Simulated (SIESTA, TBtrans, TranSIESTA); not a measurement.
# 1,2-ethanediamine between two Cu chains: electron transport

How does 1,2-ethanediamine between two Cu chains carry current as the voltage rises? The current runs along the third cell vector; the first and last atoms are layers of the leads.

Method: LDA, numerical atomic orbitals (DZP), PseudoDojo norm-conserving files converted to PSML; Green functions with half-infinite leads, in the first sound run; inputs show where later runs differ, in SIESTA 5.4.2, TranSIESTA 5.4.2 and TBtrans 5.4.2.

Most raw output is cut from this account.

**1. The starting structure**

The cell holds 24 atoms: 12 Cu, 2 N, 8 H and 2 C. Its edges and angles: a = 9.048 Å, b = 9.000 Å, c = 32.554 Å, α = 90.0°, β = 90.0°, γ = 90.0°. Regions: left electrode layer, 4 atoms (4 Cu); scattering region, 16 atoms (4 Cu, 2 N, 8 H and 2 C); right electrode layer, 4 atoms (4 Cu). Vacuum lies along a and b. The structure's axis is c.

Coordinates:

```xyz
24
Lattice="9.0476 0.0000 0.0000 0.0000 9.0000 0.0000 0.0000 0.0000 32.5540" Properties=species:S:1:pos:R:3
Cu    4.5238    4.5000    1.1500
Cu    4.5238    4.5000    3.4500
Cu    4.5238    4.5000    5.7500
Cu    4.5238    4.5000    8.0500
Cu    4.5238    4.5000   10.3500
Cu    4.5238    4.5000   12.6500
N     3.8575    4.5000   14.5039
H     3.2500    5.3136   14.5998
H     3.2500    3.6864   14.5998
H     5.4883    5.3816   15.4636
H     5.4883    3.6184   15.4636
C     4.8476    4.5000   15.5786
C     4.2000    4.5000   16.9754
H     3.5593    5.3816   17.0904
H     3.5593    3.6184   17.0904
H     5.7976    3.6864   17.9542
H     5.7976    5.3136   17.9542
N     5.1901    4.5000   18.0501
Cu    4.5238    4.5000   19.9040
Cu    4.5238    4.5000   22.2040
Cu    4.5238    4.5000   24.5040
Cu    4.5238    4.5000   26.8040
Cu    4.5238    4.5000   29.1040
Cu    4.5238    4.5000   31.4040
```

**2. Bulk run of the lead**

The half-infinite leads enter through self-energies, which come from the Hamiltonian of one bulk principal layer. This run also gives the lead's Fermi level, to which the junction is matched.

Contents of ELEC.fdf:

```
SystemLabel ELEC
NumberOfAtoms 4
NumberOfSpecies 4
%block ChemicalSpeciesLabel
  1 29 Cu
  2 7 N
  3 1 H
  4 6 C
%endblock ChemicalSpeciesLabel
LatticeConstant 1.0 Ang
%block LatticeVectors
  9.047603 0.000000 0.000000
  0.000000 9.000000 0.000000
  0.000000 0.000000 9.200000
%endblock LatticeVectors
AtomicCoordinatesFormat Ang
%block AtomicCoordinatesAndAtomicSpecies
  4.523802 4.500000 1.150000 1
  4.523802 4.500000 3.450000 1
  4.523802 4.500000 5.750000 1
  4.523802 4.500000 8.050000 1
%endblock AtomicCoordinatesAndAtomicSpecies
XC.Functional LDA
XC.Authors PW92
PAO.BasisSize DZP
PAO.EnergyShift 0.01 Ry
PAO.SplitNorm 0.15
Mesh.Cutoff 300 Ry
ElectronicTemperature 300 K
Spin non-polarized
MaxSCFIterations 200
SCF.MustConverge true
SCF.DM.Tolerance 0.0001
SCF.H.Tolerance 0.001 eV
SCF.Mixer.Method Pulay
SCF.Mixer.Weight 0.1
SCF.Mixer.History 10
WriteMullikenPop 1
%block kgrid.MonkhorstPack
  1 0 0 0.0
  0 1 0 0.0
  0 0 34 0.0
%endblock kgrid.MonkhorstPack
Diag.ParallelOverK true
TS.HS.Save true
```

Run with:

```sh
> OMP_NUM_THREADS=1 mpirun -n 4 siesta ELEC.fdf > main.lead.out
```

Run time: 7.5 s. Hardware: 4 MPI ranks of Intel Xeon Platinum 8375C at 2.90GHz (Ice Lake), shared host; peak memory 0.81 GiB.

Numbers from this step:

- free energy: -20602.2258 eV
- Fermi energy: -4.346 eV
- orbitals: 76
- largest coupling past the next principal layer: 0 eV

SIESTA lists orbital radii in bohr. The longest on the lead's atoms, 6.23 bohr, is 3.30 Å, so two such orbitals overlap up to 6.59 Å; the nearest atoms of layers two apart are 11.50 Å apart. The projectors of the pseudopotentials let the Hamiltonian reach a little farther than the overlap.

A principal layer may touch only the next one. The stored Hamiltonian has no element past the next layer.

**3. The junction at zero bias**

This step: LDA, numerical atomic orbitals (DZP), PseudoDojo norm-conserving files converted to PSML; open system by non-equilibrium Green functions (TranSIESTA 5.4.2).

The scattering region is made self-consistent with the leads attached; the density comes from a contour in the complex plane, and the charge is free to flow in or out.

Contents of DEV.fdf:

```
SystemLabel DEV
NumberOfAtoms 24
NumberOfSpecies 4
%block ChemicalSpeciesLabel
  1 29 Cu
  2 7 N
  3 1 H
  4 6 C
%endblock ChemicalSpeciesLabel
LatticeConstant 1.0 Ang
%block LatticeVectors
  9.047603 0.000000 0.000000
  0.000000 9.000000 0.000000
  0.000000 0.000000 32.553994
%endblock LatticeVectors
AtomicCoordinatesFormat Ang
%block AtomicCoordinatesAndAtomicSpecies
  4.523802 4.500000 1.150000 1
  4.523802 4.500000 3.450000 1
  4.523802 4.500000 5.750000 1
  4.523802 4.500000 8.050000 1
  4.523802 4.500000 10.350000 1
  4.523802 4.500000 12.650000 1
  3.857497 4.500000 14.503898 2
  3.250004 5.313600 14.599760 3
  3.250012 3.686393 14.599765 3
  5.488308 5.381605 15.463606 3
  5.488312 3.618414 15.463616 3
  4.847592 4.500009 15.578552 4
  4.200017 4.500018 16.975442 4
  3.559313 5.381623 17.090381 3
  3.559286 3.618433 17.090383 3
  5.797594 3.686398 17.954230 3
  5.797603 5.313607 17.954242 3
  5.190110 4.500005 18.050097 2
  4.523802 4.500000 19.903994 1
  4.523802 4.500000 22.203994 1
  4.523802 4.500000 24.503994 1
  4.523802 4.500000 26.803994 1
  4.523802 4.500000 29.103994 1
  4.523802 4.500000 31.403994 1
%endblock AtomicCoordinatesAndAtomicSpecies
XC.Functional LDA
XC.Authors PW92
PAO.BasisSize DZP
PAO.EnergyShift 0.01 Ry
PAO.SplitNorm 0.15
Mesh.Cutoff 300 Ry
ElectronicTemperature 300 K
Spin non-polarized
MaxSCFIterations 200
SCF.MustConverge true
SCF.DM.Tolerance 0.002
SCF.H.Tolerance 0.03 eV
TS.SCF.DM.Tolerance 0.0001
TS.SCF.H.Tolerance 2.205e-04 Ry
SCF.Mixer.Method Pulay
SCF.Mixer.Weight 0.1
SCF.Mixer.History 10
WriteMullikenPop 1
%block kgrid.MonkhorstPack
  1 0 0 0.0
  0 1 0 0.0
  0 0 5 0.0
%endblock kgrid.MonkhorstPack
%block TS.Elecs
  Left
  Right
%endblock TS.Elecs
%block TS.Elec.Left
  HS ELEC.TSHS
  chemical-potential Left
  semi-inf-direction -A3
  electrode-position 1
  bulk true
  Eta 0.0001 eV
  Out-of-core true
  tbt.Out-of-core false
%endblock TS.Elec.Left
%block TS.Elec.Right
  HS ELEC.TSHS
  chemical-potential Right
  semi-inf-direction +A3
  electrode-position end -1
  bulk true
  Eta 0.0001 eV
  Out-of-core true
  tbt.Out-of-core false
%endblock TS.Elec.Right
%block TS.ChemPots
  Left
  Right
%endblock TS.ChemPots
%block TS.ChemPot.Left
  mu V/2
  contour.eq
    begin
      C-Left
      T-Left
    end
%endblock TS.ChemPot.Left
%block TS.Contour.C-Left
  part circle
  from -130.0 eV + V/2 to -10 kT + V/2
  points 40
  method g-legendre
%endblock TS.Contour.C-Left
%block TS.Contour.T-Left
  part tail
  from prev to inf
  points 10
  method g-fermi
%endblock TS.Contour.T-Left
%block TS.ChemPot.Right
  mu -V/2
  contour.eq
    begin
      C-Right
      T-Right
    end
%endblock TS.ChemPot.Right
%block TS.Contour.C-Right
  part circle
  from -130.0 eV - V/2 to -10 kT - V/2
  points 40
  method g-legendre
%endblock TS.Contour.C-Right
%block TS.Contour.T-Right
  part tail
  from prev to inf
  points 10
  method g-fermi
%endblock TS.Contour.T-Right
TS.Elecs.Neglect.Principal true
TS.Contours.Eq.Pole 2.5 eV
%block TS.Contours.nEq
  neq
%endblock TS.Contours.nEq
%block TS.Contour.nEq.neq
  part line
  from -|V|/2 - 5 kT to |V|/2 + 5 kT
  delta 0.02 eV
  method mid-rule
%endblock TS.Contour.nEq.neq
SaveElectrostaticPotential true
DM.UseSaveDM true
SolutionMethod transiesta
TS.Voltage 0 eV
TS.SCF.dQ.Converge false
TS.Contours.nEq.Eta 0.005 eV
```

Run with:

```sh
> OMP_NUM_THREADS=1 mpirun -n 4 siesta DEV.fdf > main.scf0.out
```

It took 50 s on 4 MPI ranks; peak memory 1.2 GiB.

This step gave:

- orbitals: 320
- excess charge of the open region: 0.0315 e

The open region is not held to a fixed charge; it ends 0.032 electron over neutrality, which can shift levels. The largest force on an atom between the electrode layers and over 3 Å from them is 1.3 eV/Å, so this geometry lies well off its minimum at this level.

**4. T(E) at 0 V**

This step: LDA, numerical atomic orbitals (DZP), PseudoDojo norm-conserving files converted to PSML; open system by non-equilibrium Green functions (TBtrans 5.4.2).

With the Hamiltonian fixed, the transmission follows on an energy grid along the real axis; no further self-consistency is needed.

Contents of TBT.fdf:

```
TS.Voltage 0 eV
%block TBT.k
  1 0 0 0.0
  0 1 0 0.0
  0 0 1 0.0
%endblock TBT.k
%block TBT.Contour.line
  from -2.0125 eV to 2.0125 eV
  delta 0.025 eV
  method mid-rule
%endblock TBT.Contour.line
TBT.T.Bulk true
TBT.DOS.Gf true
TBT.T.Eig 3
TBT.Elecs.Eta 0.0001 eV
TBT.DOS.A true
TBT.Current.Orb true
%include DEV.fdf
```

Run with:

```sh
> OMP_NUM_THREADS=1 mpirun -n 4 tbtrans TBT.fdf > main.tbt0.out
```

Elapsed: 4.8 s, on 4 MPI ranks; peak memory 0.21 GiB.

Numbers from this step:

```yaml
transmission_at_the_fermi_level: 0.01690
open_channels_of_the_lead: 0.9996
conductance: 0.01814 G₀
thermopower: 19.51 μV/K
```

One spin. Transmission against energy, zero at the Fermi level:

| energy (eV) | transmission |
| --- | --- |
| -2.000 | 0.00123 |
| -1.800 | 0.958 |
| -1.750 | 0.996 |
| -1.600 | 2.8e-5 |
| -1.400 | 0.0178 |
| -1.200 | 0.0230 |
| -1.000 | 0.0207 |
| -0.800 | 0.0182 |
| -0.600 | 0.0176 |
| -0.400 | 0.0182 |
| -0.200 | 0.0192 |
| 0.000 | 0.0169 |
| 0.200 | 0.0130 |
| 0.400 | 0.0115 |
| 0.600 | 0.0108 |
| 0.800 | 0.0106 |
| 1.000 | 0.0108 |
| 1.200 | 0.0116 |
| 1.400 | 0.0130 |
| 1.600 | 0.0154 |
| 1.800 | 0.0197 |
| 2.000 | 0.0277 |

Mulliken DOS an atom, one spin over height of the atomic layer and energy from the Fermi level.

log10 of the mean of each cell in states/eV. Values, 12 rows by 8 columns:
```
-1.2 -1.1 -1.6 -1.9 -1.9 -1.6 -1.1 -1.2
-1.2 -1.0 -1.9 -2.2 -2.2 -1.9 -1.0 -1.2
-1.2 -1.0 -2.0 -2.4 -2.4 -2.0 -1.0 -1.2
-1.2 -1.0 -2.1 -2.6 -2.6 -2.1 -1.0 -1.2
-1.2 -0.9 -2.1 -2.7 -2.7 -2.1 -0.9 -1.2
-0.9 -0.8 -2.1 -2.7 -2.7 -2.1 -0.8 -0.9
 0.5 -0.4 -2.0 -2.6 -2.6 -2.0 -0.4  0.5
 0.5 -0.4 -2.1 -2.6 -2.6 -2.1 -0.4  0.5
 0.2 -0.3 -2.1 -2.6 -2.6 -2.1 -0.3  0.2
-0.1  0.2 -2.0 -2.6 -2.6 -2.0  0.2 -0.1
-0.4  0.3 -1.9 -2.4 -2.4 -1.9  0.3 -0.4
-0.2  0.4 -1.8 -2.1 -2.1 -1.8  0.4 -0.2
```
Columns: height of the atomic layer (Å) from 10.3 to 22.2 (not evenly spaced); rows upwards: energy from the Fermi level (eV) from -2 to 2.

One spin. Open channels of the lead against energy, zero at the Fermi level:

| energy (eV) | open channels of the lead |
| --- | --- |
| -2.000 | 1.000 |
| -1.900 | 1.000 |
| -1.800 | 1.000 |
| -1.700 | 1.000 |
| -1.600 | 1.000 |
| -1.500 | 2.99 |
| -1.400 | 3.00 |
| -1.300 | 3.00 |
| -1.200 | 3.00 |
| -1.100 | 3.99 |
| -1.000 | 4.00 |
| -0.900 | 4.00 |
| -0.800 | 4.00 |
| -0.700 | 4.00 |
| -0.600 | 4.00 |
| -0.500 | 5.98 |
| -0.400 | 5.98 |
| -0.300 | 5.98 |
| -0.200 | 4.00 |
| -0.100 | 3.99 |
| 0.000 | 1.000 |
| 0.100 | 1.000 |
| 0.200 | 1.000 |
| 0.300 | 1.000 |
| 0.400 | 1.000 |
| 0.500 | 1.000 |
| 0.600 | 1.000 |
| 0.700 | 1.000 |
| 0.800 | 1.000 |
| 0.900 | 1.000 |
| 1.000 | 1.000 |
| 1.100 | 1.000 |
| 1.200 | 1.000 |
| 1.300 | 1.000 |
| 1.400 | 1.000 |
| 1.500 | 1.000 |
| 1.600 | 1.000 |
| 1.700 | 1.000 |
| 1.800 | 1.000 |
| 1.900 | 1.000 |
| 2.000 | 1.000 |

The eigenchannel transmission by energy, zero at the Fermi level:

```csv
energy (eV),channel 1,channel 2,channel 3
-2.000,0.00123,1.5e-12,5.7e-14
-1.900,7.4e-7,1.7e-7,5.7e-14
-1.800,0.958,2.0e-9,3.4e-11
-1.700,0.485,2.3e-10,8.0e-14
-1.600,2.8e-5,3.0e-7,1.8e-11
-1.500,0.00727,0.00131,1.7e-8
-1.400,0.0172,5.9e-4,1.1e-6
-1.300,0.0256,1.6e-4,7.0e-5
-1.200,0.0225,4.3e-4,4.0e-5
-1.100,0.0234,2.9e-4,1.4e-5
-1.000,0.0203,3.5e-4,3.1e-5
-0.900,0.0187,3.8e-4,3.9e-5
-0.800,0.0178,4.1e-4,4.4e-5
-0.700,0.0173,4.4e-4,4.6e-5
-0.600,0.0171,4.6e-4,4.9e-5
-0.500,0.0172,4.9e-4,5.2e-5
-0.400,0.0176,5.1e-4,5.6e-5
-0.300,0.0182,5.0e-4,6.2e-5
-0.200,0.0187,4.1e-4,8.5e-5
-0.100,0.0177,1.8e-4,4.5e-5
0.000,0.0169,1.4e-10,7.0e-12
0.100,0.0143,4.1e-12,1.3e-13
0.200,0.0130,8.0e-13,3.2e-14
0.300,0.0121,2.6e-13,3.1e-14
0.400,0.0115,1.1e-13,3.0e-14
0.500,0.0110,5.9e-14,2.9e-14
0.600,0.0108,3.5e-14,2.8e-14
0.700,0.0106,2.7e-14,2.3e-14
0.800,0.0106,2.6e-14,1.7e-14
0.900,0.0107,2.5e-14,1.4e-14
1.000,0.0108,2.4e-14,1.2e-14
1.100,0.0111,2.3e-14,1.1e-14
1.200,0.0116,2.2e-14,1.0e-14
1.300,0.0122,2.1e-14,1.1e-14
1.400,0.0130,2.1e-14,1.1e-14
1.500,0.0140,2.1e-14,1.2e-14
1.600,0.0154,2.3e-14,1.2e-14
1.700,0.0172,2.8e-14,1.1e-14
1.800,0.0197,3.6e-14,9.4e-15
1.900,0.0230,5.1e-14,7.3e-15
2.000,0.0277,7.5e-14,4.7e-15
```

The conductance is 0.0181 G0. The thermopower is positive, since T(E) falls through the Fermi level. By hand: With G0 = 2e²/h = 77.48 µS, G = 0.0181 × 77.48 µS = 1.41 µS, a resistance of 711 kΩ.

**5. The open system under bias, bias 0.25 V**

This step: LDA, numerical atomic orbitals (DZP), PseudoDojo norm-conserving files converted to PSML; open system by non-equilibrium Green functions (TranSIESTA 5.4.2).

The lower lead's level is set to +0.125 eV and the upper one's to -0.125 eV. The run starts from the density of the voltage before, since a large jump in bias often fails to converge.

Edit DEV.fdf of step 3 so:

```diff
@@ -50,3 +50,3 @@
 Spin non-polarized
-MaxSCFIterations 200
+MaxSCFIterations 120
 SCF.MustConverge true
@@ -55,6 +55,6 @@
 TS.SCF.DM.Tolerance 0.0001
-TS.SCF.H.Tolerance 2.205e-04 Ry
+TS.SCF.H.Tolerance 3.675e-04 Ry
 SCF.Mixer.Method Pulay
 SCF.Mixer.Weight 0.1
-SCF.Mixer.History 10
+SCF.Mixer.History 4
 WriteMullikenPop 1
@@ -147,3 +147,3 @@
 SolutionMethod transiesta
-TS.Voltage 0 eV
+TS.Voltage 0.25 eV
 TS.SCF.dQ.Converge false
```

Run with:

```sh
> OMP_NUM_THREADS=1 mpirun -n 4 siesta DEV.fdf > main.scf0.25.out
```

Elapsed: 23 s, on 4 MPI ranks; peak memory 1.1 GiB.

This step gave:

* excess charge of the open region: 0.0317 e

Electrostatic, mean over the points within 1.5 Å of the atoms' projections. Table of potential energy less that at 0 V, bias 0.25 V by z:

z (Å), potential energy less that at 0 V, bias 0.25 V (eV) and a bar from the least value:
```
        0      0.125 ##############################
        2      0.122 ##############################
        4      0.119 #############################
        6      0.116 #############################
        8      0.117 #############################
       10      0.112 ############################
       12      0.106 ############################
       14      0.061 ######################
       16      0.009 ################
       18     -0.044 ##########
       20     -0.096 ###
       22     -0.111 ##
       24     -0.117 #
       26     -0.116 #
       28     -0.118 #
       30     -0.121 
       32     -0.125
```

The open region is not held to a fixed charge; it ends 0.032 electron over neutrality, which can shift levels.

**6. Transmission and current under bias, bias 0.25 V**

This step: LDA, numerical atomic orbitals (DZP), PseudoDojo norm-conserving files converted to PSML; open system by non-equilibrium Green functions (TBtrans 5.4.2).

The transmission is formed anew from the Hamiltonian under bias, and the current is its integral weighted by the difference of the leads' Fermi functions.

Edit TBT.fdf of step 4 so:

```diff
@@ -1,2 +1,2 @@
-TS.Voltage 0 eV
+TS.Voltage 0.25 eV
 %block TBT.k
```

Run with:

```sh
> OMP_NUM_THREADS=1 mpirun -n 4 tbtrans TBT.fdf > main.tbt0.25.out
```

The job ended after 4.3 s (4 MPI ranks; peak memory 0.22 GiB).

Numbers from this step:

* transmission at the Fermi level: 0.01429
* current: 2.98e-7 A, both spins

One spin; bias 0.25 V. Transmission against energy, zero at the mean Fermi level:

```csv
energy (eV),transmission
-2.000,0.00306
-1.800,0.0458
-1.775,0.0505
-1.650,0.125
-1.600,0.0629
-1.400,0.0152
-1.200,0.0246
-1.175,0.0285
-1.000,0.0220
-0.800,0.0185
-0.600,0.0179
-0.400,0.0183
-0.200,0.0205
0.000,0.0143
0.200,0.0131
0.400,0.0115
0.600,0.0108
0.800,0.0106
1.000,0.0108
1.200,0.0116
1.400,0.0130
1.600,0.0154
1.800,0.0197
2.000,0.0277
```

The current is 0.298 μA for both spins, so I/V is 0.0154 G0. TBtrans prints one spin, half of that. By hand: Landauer's sum over the window from -0.125 to 0.125 eV: T at five even points is 0.0171, 0.0157, 0.0143, 0.0156, 0.0142, Simpson's rule gives a mean of 0.0154, and I ≈ 77.48 µS × 0.0154 × 0.25 V = 0.299 μA, with sharp Fermi edges.

**7. The open system under bias, bias 0.5 V**

This step: LDA, numerical atomic orbitals (DZP), PseudoDojo norm-conserving files converted to PSML; open system by non-equilibrium Green functions (TranSIESTA 5.4.2).

The bias moves on to 0.5 V from the last converged density.

Edit DEV.fdf of step 5 so:

```diff
@@ -147,3 +147,3 @@
 SolutionMethod transiesta
-TS.Voltage 0.25 eV
+TS.Voltage 0.5 eV
 TS.SCF.dQ.Converge false
```

Run with:

```sh
> OMP_NUM_THREADS=1 mpirun -n 4 siesta DEV.fdf > main.scf0.5.out
```

Run time: 27 s. Hardware: 4 MPI ranks; peak memory 1.2 GiB.

Electrostatic, mean over the points within 1.5 Å of the atoms' projections. Table of potential energy less that at 0 V, bias 0.5 V by z:

| z (Å) | potential energy less that at 0 V, bias 0.5 V (eV) |
| --- | --- |
| 0 | 0.250 |
| 1 | 0.247 |
| 2 | 0.243 |
| 3 | 0.240 |
| 4 | 0.237 |
| 5 | 0.234 |
| 6 | 0.233 |
| 7 | 0.232 |
| 8 | 0.235 |
| 9 | 0.233 |
| 10 | 0.225 |
| 11 | 0.223 |
| 12 | 0.211 |
| 13 | 0.176 |
| 14 | 0.124 |
| 15 | 0.0703 |
| 16 | 0.0192 |
| 17 | -0.0388 |
| 18 | -0.0877 |
| 19 | -0.145 |
| 20 | -0.191 |
| 21 | -0.219 |
| 22 | -0.223 |
| 23 | -0.227 |
| 24 | -0.233 |
| 25 | -0.233 |
| 26 | -0.232 |
| 27 | -0.234 |
| 28 | -0.236 |
| 29 | -0.239 |
| 30 | -0.243 |
| 31 | -0.246 |
| 32 | -0.250 |

The open region is not held to a fixed charge; it ends 0.032 electron over neutrality, which can shift levels.

**8. Transmission and current under bias, bias 0.5 V**

This step: LDA, numerical atomic orbitals (DZP), PseudoDojo norm-conserving files converted to PSML; open system by non-equilibrium Green functions (TBtrans 5.4.2).

Edit TBT.fdf of step 6 so:

```diff
@@ -1,2 +1,2 @@
-TS.Voltage 0.25 eV
+TS.Voltage 0.5 eV
 %block TBT.k
```

Run with:

```sh
> OMP_NUM_THREADS=1 mpirun -n 4 tbtrans TBT.fdf > main.tbt0.5.out
```

Wall time 3.9 s (4 MPI ranks); peak memory 0.22 GiB.

One spin; bias 0.5 V. Table of transmission by energy, zero at the mean Fermi level:

| energy (eV) | transmission |
| --- | --- |
| -2.000 | 0.0298 |
| -1.800 | 0.00505 |
| -1.600 | 0.0732 |
| -1.550 | 0.247 |
| -1.400 | 0.00306 |
| -1.200 | 0.0196 |
| -1.050 | 0.0392 |
| -1.000 | 0.0198 |
| -0.800 | 0.0195 |
| -0.600 | 0.0185 |
| -0.400 | 0.0183 |
| -0.200 | 0.0156 |
| 0.000 | 0.0134 |
| 0.200 | 0.0139 |
| 0.400 | 0.0116 |
| 0.600 | 0.0108 |
| 0.800 | 0.0106 |
| 1.000 | 0.0108 |
| 1.200 | 0.0116 |
| 1.400 | 0.0129 |
| 1.600 | 0.0153 |
| 1.800 | 0.0196 |
| 2.000 | 0.0276 |

The current is 0.540 μA for both spins, so I/V is 0.0139 G0. TBtrans prints one spin, half of that.

**9. The open system under bias, bias 0.75 V**

This step: LDA, numerical atomic orbitals (DZP), PseudoDojo norm-conserving files converted to PSML; open system by non-equilibrium Green functions (TranSIESTA 5.4.2).

The bias moves on to 0.75 V from the last converged density.

Edit DEV.fdf of step 7 so:

```diff
@@ -147,3 +147,3 @@
 SolutionMethod transiesta
-TS.Voltage 0.5 eV
+TS.Voltage 0.75 eV
 TS.SCF.dQ.Converge false
```

Run with:

```sh
> OMP_NUM_THREADS=1 mpirun -n 4 siesta DEV.fdf > main.scf0.75.out
```

Run time: 25 s. Hardware: 4 MPI ranks; peak memory 1.2 GiB.

Electrostatic, mean over the points within 1.5 Å of the atoms' projections. The potential energy less that at 0 V, bias 0.75 V by z:

```
z (Å)  potential energy less that at 0 V, bias 0.75 V (eV)
    0                                                0.375
    1                                                0.370
    2                                                0.365
    3                                                0.360
    4                                                0.356
    5                                                0.352
    6                                                0.349
    7                                                0.349
    8                                                0.352
    9                                                0.349
   10                                                0.337
   11                                                0.334
   12                                                0.317
   13                                                0.265
   14                                                0.188
   15                                                0.107
   16                                               0.0306
   17                                              -0.0565
   18                                               -0.130
   19                                               -0.216
   20                                               -0.286
   21                                               -0.329
   22                                               -0.336
   23                                               -0.340
   24                                               -0.350
   25                                               -0.349
   26                                               -0.348
   27                                               -0.351
   28                                               -0.354
   29                                               -0.359
   30                                               -0.364
   31                                               -0.369
   32                                               -0.374
```

The open region is not held to a fixed charge; it ends 0.032 electron over neutrality, which can shift levels.

(Continued in part 2 of 2.)

[Logs are printed without paths, hosts, clocks, repeated set-up lines and the standing remarks that a program may print on its own settings, such as how far it seeks lower states.]

[Hosts, paths, dates, database ids (printed as entryN), source tags and the programs' standing remarks are cut or masked in the printed files.]
